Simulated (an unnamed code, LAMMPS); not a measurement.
# Glassy 79P2O5-21K2O (mol %) (117 atoms): a short ab initio trajectory, part 2 of 3

Aim: follow glassy 79P2O5-21K2O (mol %) (117 atoms) for a short time with forces from DFT, then look at structure and electrons in the last frame.

unnamed code; Kohn-Sham DFT, PBE, PAW (set soft_2), plane waves.

The cell: 30 P, 8 K and 79 O. The quench rate of 10 K/ps is orders of magnitude faster than experiment. The network of bonds at the start is that of the classical potential that made the cell. Sampling is at Γ alone, for a cell whose shortest periodic width is 12 Å.

So far. Step 3 (Dynamics started at 600 K): Mean square displacement from the first frame to the last: P 0.11 Å², K 0.38 Å², O 0.24 Å².

**3. Dynamics started at 600 K (continued)**

Table of mean square displacement by time lag:

```tsv
time lag (fs)	K (Å²)	O (Å²)	P (Å²)
1.0	4.1e-5	1.1e-4	5.9e-5
3.0	3.7e-4	9.6e-4	5.3e-4
5.0	0.00103	0.00263	0.00143
8.0	0.00263	0.00649	0.00350
10.0	0.00410	0.00981	0.00525
13.0	0.00689	0.0156	0.00824
15.0	0.00914	0.0199	0.0104
18.0	0.0131	0.0266	0.0136
20.0	0.0161	0.0311	0.0158
23.0	0.0211	0.0379	0.0189
25.0	0.0248	0.0425	0.0209
28.0	0.0308	0.0492	0.0237
30.0	0.0352	0.0536	0.0255
32.0	0.0398	0.0580	0.0271
35.0	0.0471	0.0645	0.0293
37.0	0.0522	0.0687	0.0306
40.0	0.0604	0.0749	0.0324
42.0	0.0661	0.0789	0.0335
45.0	0.0750	0.0847	0.0351
47.0	0.0811	0.0884	0.0362
50.0	0.0907	0.0940	0.0380
52.0	0.0973	0.0977	0.0395
55.0	0.108	0.103	0.0419
57.0	0.115	0.107	0.0438
60.0	0.125	0.113	0.0470
```

Over the second half of 120 fs the temperature averages 717 K with swings of 52 K r.m.s. The conserved energy stays within 0.16 meV/atom, peak to peak. From first frame to last K has the largest mean square displacement, 0.38 Å² at the end; the farthest move is 1.17 Å. The mean temperature of 717 K lies well off the 600 K of the input, so the thermostat hasn't yet brought the run to equilibrium. The count of bonds goes from 170 in the first frame to 171 in the last, by one set of cutoffs: 6 pairs passed out of them and 7 came within. The run spans 0.12 ps, too short for its means to be equilibrium values.

**4. Structure statistics late in the run**

The g(r) is a mean over the second half; what follows it is taken at the last frame.

Density 2.53 g/cm³, 14.08 Å³ an atom.

Mean of 14 frames. Pair distribution functions g(r), in bins of 0.2 Å:

```tsv
r (Å)	total	O-O	O-P	O-K	P-P	P-K	K-K
1.30	0.01	0.00	0.03	0.00	0.00	0.00	0.00
1.50	3.12	0.00	9.04	0.00	0.00	0.00	0.00
1.70	1.46	0.00	4.21	0.00	0.00	0.00	0.00
1.90	0.13	0.00	0.39	0.00	0.00	0.00	0.00
2.10	0.02	0.02	0.04	0.00	0.00	0.00	0.00
2.30	0.42	0.87	0.01	0.27	0.00	0.00	0.00
2.50	1.84	3.71	0.03	1.57	0.00	0.00	0.00
2.70	1.08	1.90	0.06	2.01	0.24	0.00	0.00
2.90	0.72	0.84	0.35	1.14	1.74	0.00	0.00
3.10	0.94	0.83	0.61	0.83	3.92	0.41	0.00
3.30	0.87	0.90	0.80	0.66	1.00	1.44	0.40
3.50	0.91	0.84	1.13	0.70	0.14	1.52	1.40
3.70	1.09	0.67	1.76	0.85	0.09	1.97	4.63
3.90	1.19	0.73	1.98	0.75	0.68	1.31	2.39
4.10	1.11	0.80	1.61	0.84	0.76	1.36	2.10
4.30	0.97	0.85	1.07	1.06	1.11	0.92	3.17
4.50	0.97	1.11	0.73	0.85	1.30	1.07	2.37
4.70	1.10	1.35	0.74	1.08	1.56	0.80	0.14
4.90	1.13	1.32	0.83	1.11	1.52	0.81	1.25
5.10	1.01	1.25	0.65	0.90	1.48	0.88	0.62
5.30	0.93	1.03	0.76	1.14	1.18	0.38	1.13
5.50	0.94	0.89	1.00	0.98	0.92	0.91	1.16
5.70	1.02	0.90	1.22	1.02	0.83	0.91	0.86
```

Bonds by pair of elements; cutoffs follow the first minimum of g(r), held within bounds set by covalent radii, and pairs that aren't listed don't count as bonded:

```tsv
pair A-B	cutoff (Å)	bonds	mean length (Å)	spread (Å)	shortest (Å)	B about A	A about B
O-P	2.11	122	1.58	0.098	1.42	1.54	4.07
O-K	3.38	49	2.84	0.281	2.34	0.62	6.12
```

How many atoms have how many bonded neighbours:

```tsv
element	mean	1	2	3	4	5	6	7
K	6.12	0	0	0	0	2	3	3
O	2.17	12	46	17	4	0	0	0
P	4.07	0	0	0	28	2	0	0
```

Bond angles, per cent of each kind in bins of 5°:

```tsv
angle (°)	O-P-O	O-K-O	K-O-P	P-O-P	K-O-K
45–50	0.0	7.0	0.0	0.0	0.0
50–55	0.0	3.1	0.0	0.0	0.0
55–60	0.0	1.6	0.0	0.0	0.0
60–65	0.0	1.6	0.0	0.0	0.0
65–70	0.0	4.7	0.0	0.0	0.0
70–75	0.0	6.2	0.0	0.0	9.5
75–80	1.1	5.5	5.3	0.0	0.0
80–85	1.1	7.0	3.5	0.0	9.5
85–90	1.6	6.2	5.3	0.0	33.3
90–95	6.4	4.7	7.0	0.0	0.0
95–100	10.1	5.5	8.8	0.0	4.8
100–105	13.8	7.8	3.5	0.0	9.5
105–110	19.1	4.7	7.0	0.0	4.8
110–115	21.8	1.6	5.3	0.0	4.8
115–120	13.8	2.3	1.8	9.3	9.5
120–125	5.9	3.1	15.8	2.3	0.0
125–130	3.7	7.0	8.8	2.3	0.0
130–135	0.5	3.9	8.8	25.6	0.0
135–140	0.0	4.7	7.0	9.3	4.8
140–145	0.5	4.7	3.5	16.3	0.0
145–150	0.0	0.0	3.5	7.0	4.8
150–155	0.0	3.1	0.0	11.6	0.0
155–160	0.0	2.3	3.5	2.3	4.8
160–165	0.0	0.8	0.0	7.0	0.0
165–170	0.0	0.8	1.8	2.3	0.0
170–175	0.0	0.0	0.0	2.3	0.0
175–180	0.5	0.0	0.0	2.3	0.0
```

Bond angles (no mean is given where the spread exceeds 20°):

```tsv
angle	count	mean (°)	spread (°)
O-P-O	188	109	11.3
O-K-O	128	-	-
K-O-P	57	-	-
P-O-P	43	142	14.4
K-O-K	21	-	-
```

Oxygen atoms by the number of network formers (Si, P, Ge, B, Al, As, Ga) bound to them:

```tsv
network formers bound to O	O atoms	per cent
0	0	0
1	36	45.6
2	43	54.4
```

Network units: each former by its oxygen neighbours and how many of them bridge to another former:

```tsv
former	O neighbours	bridging O	atoms
P	4	2	10
P	4	3	15
P	4	4	3
P	5	4	1
P	5	5	1
```

Bond length by coordination (bonds to H left out):

```tsv
element	coordination	atoms	mean bond length (Å)
K	5	2	2.86
K	6	3	2.78
K	7	3	2.88
O	1	12	1.47
O	2	46	1.72
O	3	17	2.27
O	4	4	2.51
P	4	28	1.57
P	5	2	1.69
```

Rings of the network by King's shortest-path rule, up to 12 atoms, one path for each pair of neighbours; H, halogens, alkali and alkaline-earth atoms are left out, and the last column divides by all other atoms, bonded or not:

```tsv
ring size (atoms)	rings	per network atom
10	4	0.037
12	2	0.018
```

First main peaks of g(r), for some of the pairs, lie near 2.5 Å (O-O), 1.6 Å (O-P), 2.7 Å (O-K), 3.1 Å (P-P), 3.6 Å (P-K) and 3.8 Å (K-K). Counting bonds as in the table, 38 % of K atoms have 6 and as many 7, 58 % of O atoms have 2 and 93 % of P atoms have 4 bonded neighbours. The O-P-O angle averages 109° with a spread of 11°. 54 % of the oxygens bridge two formers (P) and 46 % are non-bridging. The commonest P unit has 4 oxygens, 3 of them shared with other formers (15 of 30 atoms). Rings of 10 atoms are the most common (67 % of those counted); sizes run from 10 to 12, where the search stops.

**5. Single point at the last frame**

The last frame is solved again with fuller output, to read the electronic structure of a thermally displaced geometry.

The input, input.yaml:

```yaml
crystal:
  lattice:
    - [11.81051, 0.0, 0.0]
    - [0.0, 11.81051, 0.0]
    - [0.0, 0.0, 11.81051]
  atoms:
    - { symbol: P, position: [0.10809, 0.51809, 0.67662] }
    - { symbol: P, position: [0.88864, 0.28074, 0.46178] }
    - { symbol: P, position: [0.18072, 0.05517, 0.17129] }
    - { symbol: P, position: [0.83391, 0.53306, 0.68411] }
    - { symbol: P, position: [0.87343, 0.53169, 0.93791] }
    - { symbol: P, position: [0.32848, 0.89856, 0.6187] }
    - { symbol: P, position: [0.66766, 0.73959, 0.63694] }
    - { symbol: P, position: [0.49749, 0.60762, 0.1237] }
    - { symbol: P, position: [0.9537, 0.74742, 0.38895] }
    - { symbol: P, position: [0.28892, 0.57258, 0.88405] }
    - { symbol: P, position: [0.00334, 0.88486, 0.16535] }
    - { symbol: P, position: [0.79276, 0.90349, 0.52927] }
    - { symbol: P, position: [0.97607, 0.76808, 0.92093] }
    - { symbol: P, position: [0.1538, 0.15429, 0.94596] }
    - { symbol: P, position: [0.17643, 0.70389, 0.52469] }
    - { symbol: P, position: [0.08687, 0.46887, 0.22355] }
    - { symbol: P, position: [0.57294, 0.88938, 0.83968] }
    - { symbol: P, position: [0.43983, 0.77006, 0.31533] }
    - { symbol: P, position: [0.68947, 0.11125, 0.44021] }
    - { symbol: P, position: [0.50943, 0.45503, 0.83579] }
    - { symbol: P, position: [0.3399, 0.41964, 0.21337] }
    - { symbol: P, position: [0.75895, 0.60077, 0.16887] }
    - { symbol: P, position: [0.08501, 0.16361, 0.39151] }
    - { symbol: P, position: [0.34327, 0.80623, 0.85527] }
    - { symbol: P, position: [0.82688, 0.53106, 0.43433] }
    - { symbol: P, position: [0.45298, 0.62839, 0.54248] }
    - { symbol: P, position: [0.19725, 0.31998, 0.5607] }
    - { symbol: P, position: [0.0138, 0.33907, 0.02827] }
    - { symbol: P, position: [0.69181, 0.35028, 0.97078] }
    - { symbol: P, position: [0.43966, 0.38335, 0.46591] }
    - { symbol: K, position: [0.41187, 0.0426, 0.37654] }
    - { symbol: K, position: [0.46636, 0.19911, 0.04221] }
    - { symbol: K, position: [0.66576, 0.24804, 0.68555] }
    - { symbol: K, position: [0.67213, 0.90217, 0.16888] }
    - { symbol: K, position: [0.85429, 0.02772, 0.85827] }
    - { symbol: K, position: [0.81768, 0.21944, 0.19913] }
    - { symbol: K, position: [0.09945, 0.03223, 0.67576] }
    - { symbol: K, position: [0.38947, 0.1501, 0.74419] }
    - { symbol: O, position: [0.11884, 0.10708, 0.06703] }
    - { symbol: O, position: [0.05208, 0.57464, 0.16458] }
    - { symbol: O, position: [0.49712, 0.34606, 0.76834] }
    - { symbol: O, position: [0.79903, 0.51023, 0.25533] }
    - { symbol: O, position: [0.61491, 0.09079, 0.53698] }
    - { symbol: O, position: [0.85802, 0.81584, 0.90742] }
    - { symbol: O, position: [0.56509, 0.55586, 0.78815] }
    - { symbol: O, position: [0.76223, 0.4378, 0.65563] }
    - { symbol: O, position: [0.15766, 0.25671, 0.45658] }
    - { symbol: O, position: [0.52819, 0.29591, 0.47132] }
    - { symbol: O, position: [0.78283, 0.67134, 0.64296] }
    - { symbol: O, position: [0.54225, 0.84234, 0.32853] }
    - { symbol: O, position: [0.12523, 0.14597, 0.26851] }
    - { symbol: O, position: [0.35207, 0.65109, 0.60921] }
    - { symbol: O, position: [0.33325, 0.3294, 0.55026] }
    - { symbol: O, position: [0.79291, 0.42452, 0.91505] }
    - { symbol: O, position: [0.99198, 0.45225, 0.9503] }
    - { symbol: O, position: [0.08036, 0.42793, 0.34225] }
    - { symbol: O, position: [0.44977, 0.4934, 0.17273] }
    - { symbol: O, position: [0.56396, 0.42087, 0.96404] }
    - { symbol: O, position: [0.91572, 0.62319, 0.37054] }
    - { symbol: O, position: [0.63486, 0.88564, 0.94695] }
    - { symbol: O, position: [0.28715, 0.00662, 0.56923] }
    - { symbol: O, position: [0.79683, 0.71432, 0.20406] }
    - { symbol: O, position: [0.66741, 0.82152, 0.74115] }
    - { symbol: O, position: [0.07804, 0.79852, 0.85657] }
    - { symbol: O, position: [0.02269, 0.82479, 0.05202] }
    - { symbol: O, position: [0.21816, 0.58077, 0.98569] }
    - { symbol: O, position: [0.17481, 0.25314, 0.66115] }
    - { symbol: O, position: [0.68158, 0.24141, 0.90324] }
    - { symbol: O, position: [0.95005, 0.28308, 0.56892] }
    - { symbol: O, position: [0.30362, 0.89425, 0.75608] }
    - { symbol: O, position: [0.23639, 0.49889, 0.21077] }
    - { symbol: O, position: [0.47233, 0.80271, 0.8235] }
    - { symbol: O, position: [0.05507, 0.75313, 0.47161] }
    - { symbol: O, position: [0.79286, 0.57429, 0.04221] }
    - { symbol: O, position: [0.37445, 0.48075, 0.86218] }
    - { symbol: O, position: [0.71683, 0.57624, 0.44949] }
    - { symbol: O, position: [0.04947, 0.06766, 0.45448] }
    - { symbol: O, position: [0.68497, 0.82385, 0.52753] }
    [... 33 atom lines left out ...]
    - { symbol: O, position: [0.11431, 0.64648, 0.6298] }
    - { symbol: O, position: [0.07227, 0.11164, 0.86193] }
    - { symbol: O, position: [0.47991, 0.49591, 0.52746] }
    - { symbol: O, position: [0.33897, 0.30284, 0.16886] }
    - { symbol: O, position: [0.32695, 0.82715, 0.32927] }
    - { symbol: O, position: [0.54945, 0.0054, 0.79332] }
kpoints:
  mp_grid: { grid: [1, 1, 1] }
hamiltonian:
  xc: pbe
scf:
  occupations: { method: fixed }
output:
  forces: true
  stress: true
  populations: true
  dos:
    method: { smearing: { sigma: 0.15 } }
    de: 0.1
    projected: { site_lists: { K: [K], O: [O], P: [P] } }
  eigenvalues: true
  write_density: true
  write_potential: true
  volumetric_format: npy
  elf: true
```

The run is started by

```
$ dft run input.yaml --threads 4 --pin off --max-ram 8192MiB --backend cpu --events-out ev --progress --plain --runs-dir out
```

Numbers of over 12 decimals in the logs are rounded to 6 here.

Output:

```text
[...]
Crystal: 117 atoms, lattice volume = 1647.426 Å³
Basis set: ecut = 420 eV, 32231 PW (Γ), exchange–correlation on 160×160×160 points (8 copies of the dense FFT grid, shifted against one another)
Bands: 465, of which v1, the nominal top of the filled ones, is band 348 counted from 1 (347 counted from 0)
Symmetry: 1 space group operations
[...]
k-points: 1
[...]
SCF iter   1: F=—  HF=-79824.293571 eV  |F-HF|=—  |Δ(HF+E_count)|=         —  Δρ=4.30e-3  dr2=3.60e-1  ethr=1.77e-3  ⟨swp⟩=6.0  Hψ=1849  notcnv=0  defer=114
[...]
SCF iter  10: F=-79824.230784 eV  HF=-79824.230785 eV  |F-HF|=1.16e-8  |Δ(HF+E_count)|=   6.62e-8  Δρ=1.98e-6  dr2=5.81e-8  ethr=1.44e-11  ⟨swp⟩=28.0  Hψ=5665  notcnv=0
SCF 1 converged in 10 iterations: F = -79824.230784 eV  dr2 = 5.81e-8
[...]
SCF converged after 10 iterations
Free energy (F): -79824.230784 eV
[...]
Internal energy: -79824.230784 eV  (E = F + TS)
E sigma→0 (E₀):  -79824.230784 eV
Fermi energy:    3.533204 eV
[...]
--- Forces (eV/Å), atoms counted from 1 ---
  atom   1  P     -1.67422926     1.01367451     2.56731298
  atom   2  P      1.31748682     0.34917674     0.25685875
  atom   3  P      0.75114494     1.48391934     2.33756371
  atom   4  P      2.14854997     0.90039887    -2.24856045
  atom   5  P      1.89636219     2.40146892     0.44595031
  atom   6  P     -2.23960668     0.64357823    -0.01312020
  atom   7  P      1.66024197     0.93881939     0.71079312
  atom   8  P     -0.70996338     1.23516763     1.86752691
  atom   9  P      1.45167155    -0.16219034    -1.38274707
  atom  10  P     -3.97182127    -0.62081911     0.55330048
  atom  11  P     -3.95321540    -0.00698014    -1.67395382
  atom  12  P     -0.74791703     2.18652719    -1.96333472
  atom  13  P     -1.78149655     2.10491363     0.95593347
  atom  14  P      0.22731278     2.67311484    -3.08117723
[...]
atom 116  O      0.52599802    -0.03451422    -0.39745789
  atom 117  O     -0.20732235    -0.71287150    -0.14577931
  max |Σ_I F_I| component: 7.40e-5 eV/Å
--- Stress (GPa, compression-positive) ---
        2.651771      -0.234155      -0.469323
       -0.234157       1.811314      -0.316002
       -0.469323      -0.316000       3.259708
  P = ⅓ Tr σ = 2.5743 GPa (25.743 kbar)
--- Band table (eV) ---
[...]
--- Löwdin populations: 117 sites ---
  site symbol       q [e]
     0      P      2.7896
     1      P      2.8567
     2      P      2.8062
[...]
116      O      6.8467
  spilling = 0.016800 (of n_electrons = 696.000000)
```

It took 32 s on 4 threads of Arm Neoverse V2, shared host; peak memory 2.3 GiB.

Numbers from this run:

| Quantity | Value |
| --- | --- |
| free energy | -79824.2308 eV |
| free energy per atom | -682.2584 eV/atom |
| SCF cycles | 10 |
| pressure | 2.574 GPa |
| r.m.s. force component | 1.245 eV/Å |
| longest force | 4.378 eV/Å |
| Fermi energy | 3.533 eV |
| gap (highest filled to lowest empty level) | 2.624 eV |
| spilling of the projection | 0.0168 |

Neighbours are counted within 2.11 Å (O-P), 3.38 Å (O-K), the cutoffs taken from the dynamics.

Length of the force by element and coordination:

```tsv
element	coordination	atoms	mean length of the force (eV/Å)	spread	least	most
K	all	8	0.579	0.194	0.261	0.940
K	5	2	0.434	0.0366	0.398	0.471
K	6	3	0.605	0.278	0.261	0.940
K	7	3	0.648	0.054	0.587	0.718
O	all	79	1.63	0.774	0.353	3.88
O	1	12	1.72	0.859	0.353	3.69
O	2	46	1.72	0.858	0.361	3.88
O	3	17	1.44	0.399	0.670	2.22
O	4	4	1.19	0.142	1.07	1.44
P	all	30	2.96	0.818	1.38	4.38
P	4	28	2.95	0.845	1.38	4.38
P	5	2	3.17	0.0727	3.09	3.24
```

Löwdin charges by element and coordination (they lack the spilled electrons, 0.100 e an atom on average):

```tsv
element	coordination	atoms	mean charge (e)	spread	least	most
K	all	8	0.837	0.0095	0.824	0.855
K	5	2	0.843	0.0053	0.838	0.849
K	6	3	0.837	0.0134	0.824	0.855
K	7	3	0.834	0.0025	0.832	0.838
O	all	79	-0.758	0.0649	-0.892	-0.646
O	1	12	-0.781	0.0398	-0.830	-0.682
O	2	46	-0.730	0.0541	-0.866	-0.646
O	3	17	-0.798	0.0655	-0.892	-0.693
O	4	4	-0.836	0.0567	-0.887	-0.741
P	all	30	2.16	0.0535	2.06	2.28
P	4	28	2.17	0.0535	2.06	2.28
P	5	2	2.11	0.011	2.10	2.12
```

Density of states as counts of states in windows of 1 eV (from the Fermi level), total and the larger projections:

```tsv
from (eV)	to (eV)	total	O p	P p	O s
-10	-9	16.8	11.3	4.1	0.6
-9	-8	12.5	8.4	3.0	0.5
-8	-7	14.5	10.4	1.8	1.6
-7	-6	39.7	30.6	3.7	3.8
-6	-5	58.6	47.0	4.1	5.0
-5	-4	62.5	52.8	3.4	3.9
-4	-3	56.7	50.3	2.3	2.4
-3	-2	70.9	64.5	3.0	1.2
-2	-1	58.4	54.2	2.1	0.5
-1	0	29.9	28.6	0.4	0.1
0	1	1.0	1.0	0.0	0.0
1	2	0.0	0.0	0.0	0.0
2	3	2.0	0.3	0.3	0.4
3	4	8.1	1.7	1.5	1.3
4	5	14.9	3.1	3.9	2.0
```

With fixed occupations the program's Fermi level is the highest filled level; weight inside the gap is the broadening of levels at its edges.

Between -26 and -10 eV lie 259 more states.

(Part 2 of 3 ends here.)

[Logs are printed without paths, hosts, clocks, repeated set-up lines and the standing remarks that a program may print on its own settings, such as how far it seeks lower states.]

[Hosts, paths, dates, database ids (printed as entryN), source tags and the programs' standing remarks are cut or masked in the printed files.]
